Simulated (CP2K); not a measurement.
# Core excitations of 2-chloropyridine, part 3 of 3

Aim: the absorption lines of gas-phase 2-chloropyridine (C K edge), atom by atom, and how they depend on functional, basis and the core-level correction.

CP2K 2026.2; core excitations of 2-chloropyridine by linear-response TDDFT with core-valence separation.

So far. Step 6 (Another basis, C K edge): Against PBEh(45%) in aug-pc-1, the leading lines move by -0.11 eV (C2, to 282.74), -0.09 eV (C3, to 281.13), -0.09 eV (C4, to 280.86), -0.10 eV (C5, to 281.11) and -0.08 eV (C6, to 281.37). The next line of C2 over the strength cut lies 1.99 eV higher, against 1.92.

## 8. Scalar relativity, C K edge

Level of this step: core excitations by linear-response TDDFT with core-valence separation, all-electron GAPW, PBEh(45%) (CP2K).

Changed: relativity from none to ZORA.

The input, run.inp:

```
&GLOBAL
  PROJECT mol
  RUN_TYPE ENERGY
  PRINT_LEVEL LOW
  PREFERRED_DIAG_LIBRARY SCALAPACK
&END GLOBAL
&FORCE_EVAL
  &DFT
    BASIS_SET_FILE_NAME EMSL_BASIS_SETS
    POTENTIAL_FILE_NAME POTENTIAL
    AUTO_BASIS RI_XAS MEDIUM
    CHARGE 0
    &MGRID
      CUTOFF 300
      REL_CUTOFF 50
      NGRIDS 5
    &END MGRID
    &QS
      METHOD GAPW
    &END QS
    &POISSON
      PERIODIC NONE
      PSOLVER WAVELET
    &END POISSON
    &SCF
      SCF_GUESS ATOMIC
      EPS_SCF 1.0E-07
      MAX_SCF 60
    &END SCF
    &RELATIVISTIC
      METHOD ZORA
      ZORA_TYPE MP
      TRANSFORMATION ATOM
    &END RELATIVISTIC
    &XC
      &XC_FUNCTIONAL
        &HYB_GGA_XC_PBEH
          _BETA 0.45
        &END HYB_GGA_XC_PBEH
      &END XC_FUNCTIONAL
      &HF
        FRACTION 0.45
        &MEMORY
          MAX_MEMORY 4800
        &END MEMORY
      &END HF
    &END XC
    &XAS_TDP
      &DONOR_STATES
        DEFINE_EXCITED BY_INDEX
        ATOM_LIST 2 3 4 5 6
        STATE_TYPES 1s 1s 1s 1s 1s
        N_SEARCH 11
        LOCALIZE
      &END DONOR_STATES
      TAMM_DANCOFF T
      N_EXCITED 30
      GRID C 150 200
      &KERNEL
        RI_REGION 3
        &XC_FUNCTIONAL
          &HYB_GGA_XC_PBEH
            _BETA 0.45
          &END HYB_GGA_XC_PBEH
        &END XC_FUNCTIONAL
        &EXACT_EXCHANGE
          FRACTION 0.45
        &END EXACT_EXCHANGE
      &END KERNEL
    &END XAS_TDP
    &LOCALIZE
    &END LOCALIZE
  &END DFT
  &SUBSYS
    &CELL
      ABC 14 14 14
      PERIODIC NONE
    &END CELL
    &TOPOLOGY
      &CENTER_COORDINATES
      &END CENTER_COORDINATES
    &END TOPOLOGY
    &COORD
      Cl    3.048925   -0.738155   -0.071995
      C     1.323636   -0.428340   -0.035520
      C     0.887163    0.901577    0.026340
      C    -0.488537    1.120350    0.053911
      C    -1.354452    0.022709    0.018303
      C    -0.798747   -1.255191   -0.043247
      N     0.528671   -1.490878   -0.069388
      H     1.601737    1.721360    0.053138
      H    -0.878689    2.136932    0.102989
      H    -2.435371    0.152345    0.037662
      H    -1.434336   -2.142709   -0.072193
    &END COORD
    &KIND Cl
      BASIS_SET aug-pc-1
      POTENTIAL ALL
    &END KIND
    &KIND C
      BASIS_SET aug-pc-1
      POTENTIAL ALL
    &END KIND
    &KIND N
      BASIS_SET aug-pc-1
      POTENTIAL ALL
    &END KIND
    &KIND H
      BASIS_SET aug-pc-1
      POTENTIAL ALL
    &END KIND
  &END SUBSYS
&END FORCE_EVAL
```

On the command line:

```bash
$ OMP_NUM_THREADS=2 cp2k.psmp -i run.inp -o run.out
```

Numbers of over 12 decimals in the logs are rounded to 6 here.

What it wrote:

```text
 [... SCF ...]
 Total energy:                                              -709.618818
 [...]
  # Start of calculations for donor state of type 1s for atom   4 of kind C
    The following localized MO(s) have been associated with the donor state(s)
    based on the overlap with the components of a minimal STO basis:
                                             Spin   MO index     overlap(sum)
                                                1          5          0.98661
[...]
Mulliken population analysis retricted to the associated MO(s) yields:
                                                  Spin  MO index     charge
                                                     1         6      0.987
    Calculations done:
    First singlet XAS excitation energy (eV):                281.485514
  !===========================================================================!
  !     End of TDDFPT driven X-rays absorption spectroscopy calculations      !
  !===========================================================================!
 ENERGY| Total FORCE_EVAL ( QS ) energy [hartree]           -709.618818
```

Elapsed: 2.1 min, on 2 threads of Arm Neoverse V1, shared host; peak memory 2.5 GiB.

Against PBEh(45%) in aug-pc-1, the leading lines move by +0.27 eV (C2, to 283.12), +0.27 eV (C3, to 281.49), +0.26 eV (C4, to 281.21), +0.26 eV (C5, to 281.47) and +0.27 eV (C6, to 281.72).

## 9. Another input, C K edge

In this try the input is made faulty on purpose, to show what that does.

The input, run.inp:

```
&GLOBAL
  PROJECT mol
  RUN_TYPE ENERGY
  PRINT_LEVEL LOW
  PREFERRED_DIAG_LIBRARY SCALAPACK
&END GLOBAL
&FORCE_EVAL
  &DFT
    BASIS_SET_FILE_NAME EMSL_BASIS_SETS
    POTENTIAL_FILE_NAME POTENTIAL
    AUTO_BASIS RI_XAS MEDIUM
    CHARGE 0
    &MGRID
      CUTOFF 60
      REL_CUTOFF 50
      NGRIDS 5
    &END MGRID
    &QS
      METHOD GAPW
    &END QS
    &POISSON
      PERIODIC NONE
      PSOLVER WAVELET
    &END POISSON
    &SCF
      SCF_GUESS ATOMIC
      EPS_SCF 1.0E-07
      MAX_SCF 60
    &END SCF
    &XC
      &XC_FUNCTIONAL
        &HYB_GGA_XC_PBEH
          _BETA 0.45
        &END HYB_GGA_XC_PBEH
      &END XC_FUNCTIONAL
      &HF
        FRACTION 0.45
        &MEMORY
          MAX_MEMORY 4800
        &END MEMORY
      &END HF
    &END XC
    &XAS_TDP
      &DONOR_STATES
        DEFINE_EXCITED BY_INDEX
        ATOM_LIST 2 3 4 5 6
        STATE_TYPES 1s 1s 1s 1s 1s
        N_SEARCH 11
        LOCALIZE
      &END DONOR_STATES
      TAMM_DANCOFF T
      N_EXCITED 30
      GRID C 150 200
      &KERNEL
        RI_REGION 3
        &XC_FUNCTIONAL
          &HYB_GGA_XC_PBEH
            _BETA 0.45
          &END HYB_GGA_XC_PBEH
        &END XC_FUNCTIONAL
        &EXACT_EXCHANGE
          FRACTION 0.45
        &END EXACT_EXCHANGE
      &END KERNEL
    &END XAS_TDP
    &LOCALIZE
    &END LOCALIZE
  &END DFT
  &SUBSYS
    &CELL
      ABC 14 14 14
      PERIODIC NONE
    &END CELL
    &TOPOLOGY
      &CENTER_COORDINATES
      &END CENTER_COORDINATES
    &END TOPOLOGY
    &COORD
      Cl    3.048925   -0.738155   -0.071995
      C     1.323636   -0.428340   -0.035520
      C     0.887163    0.901577    0.026340
      C    -0.488537    1.120350    0.053911
      C    -1.354452    0.022709    0.018303
      C    -0.798747   -1.255191   -0.043247
      N     0.528671   -1.490878   -0.069388
      H     1.601737    1.721360    0.053138
      H    -0.878689    2.136932    0.102989
      H    -2.435371    0.152345    0.037662
      H    -1.434336   -2.142709   -0.072193
    &END COORD
    &KIND Cl
      BASIS_SET aug-pc-1
      POTENTIAL ALL
    &END KIND
    &KIND C
      BASIS_SET aug-pc-1
      POTENTIAL ALL
    &END KIND
    &KIND N
      BASIS_SET aug-pc-1
      POTENTIAL ALL
    &END KIND
    &KIND H
      BASIS_SET aug-pc-1
      POTENTIAL ALL
    &END KIND
  &END SUBSYS
&END FORCE_EVAL
```

What it wrote:

```text
 [... SCF ...]
 Total energy:                                              -707.037505
 [...]
  # Start of calculations for donor state of type 1s for atom   4 of kind C
    The following localized MO(s) have been associated with the donor state(s)
    based on the overlap with the components of a minimal STO basis:
                                             Spin   MO index     overlap(sum)
                                                1          3          0.98914
[...]
Mulliken population analysis retricted to the associated MO(s) yields:
                                                  Spin  MO index     charge
                                                     1         4      0.990
    Calculations done:
    First singlet XAS excitation energy (eV):                285.159407
  !===========================================================================!
  !     End of TDDFPT driven X-rays absorption spectroscopy calculations      !
  !===========================================================================!
 ENERGY| Total FORCE_EVAL ( QS ) energy [hartree]           -707.037505
```

The job ended after 78 s (2 threads; peak memory 1.6 GiB; 2.4 min of CPU time).

The input has a fault: the plane-wave cutoff is far too low. Against PBEh(45%) in aug-pc-1, the leading lines move by +1.34 eV (C2, to 284.19), +3.94 eV (C3, to 285.16), +3.80 eV (C4, to 284.75), +2.15 eV (C5, to 283.36) and -4.35 eV (C6, to 277.10). The next line of C2 over the strength cut lies 2.01 eV higher, against 1.92.

```
                      atom  energy (eV)  states  strength, one atom
C2 (bonded to C, Cl and N)       284.19       1              0.0615
                                 286.20       1              0.0546
                                 286.37       1              0.0017
                                 290.95       1              0.0030
  C3 (bonded to 2 C and H)       285.16       1              0.0508
                                 288.17       1              0.0151
                                 289.14       1              0.0040
                                 289.39       1              0.0020
  C4 (bonded to 2 C and H)       284.75       1              0.0569
                                 288.33       1              0.0124
                                 289.72       1              0.0030
                                 290.00       1              0.0037
  C5 (bonded to 2 C and H)       283.36       1              0.0498
                                 286.18       1              0.0146
                                 287.41       1              0.0021
                                 287.62       1              0.0022
 C6 (bonded to C, N and H)       277.10       1              0.0584
                                 279.11       1              0.0016
                                 280.75       1              0.0106
                                 281.65       1              0.0039
```

## 10. The C K edge level by level

```csv
level,exact exchange (%),C2 (eV),C3 (eV),C4 (eV),C5 (eV),C6 (eV)
PBE,0,270.14*,268.23*,268.11,268.12,268.43
PBEh(45%),45,282.85,281.22,280.95,281.21,281.45
PBEh(45%) + GW2X,45,287.71,286.49,286.43,286.62,286.87
```

Leading lines; a star marks one with a weaker line over the strength cut below it.

## 11. Results

| Item | Value |
| --- | --- |
| C 1s ionisation energy, PBEh(45%) + GW2X | C2 293.54, C3 291.89, C4 292.35, C5 291.88 and C6 292.72 eV |
| C K edge, leading lines, PBEh(45%) + GW2X | C2 287.71 eV, C3 286.49 eV, C4 286.43 eV, C5 286.62 eV and C6 286.87 eV |

What this shows: ZORA raises the C K line by 0.27 eV in this basis. At PBEh(45%) + GW2X the leading lines run from C4 (bonded to 2 C and H) to C2 (bonded to C, Cl and N) over 1.28 eV. Lines are vertical, at one geometry, with no vibrational structure. GW2X ionisation energies and lines can be off by 1 to 2 eV either way, and a good line position may hide errors that cancel. These values hold no scalar relativity, about 0.1 eV for C 1s. Rydberg lines, and the discretised continuum above threshold, depend on the basis and the box.

[Banner, clock and machine lines of the logs are left out without a mark of their own.]

[Logs are printed without paths, hosts, clocks, repeated set-up lines and the standing remarks that a program may print on its own settings, such as how far it seeks lower states.]

[Hosts, paths, dates, database ids (printed as entryN), source tags and the programs' standing remarks are cut or masked in the printed files.]
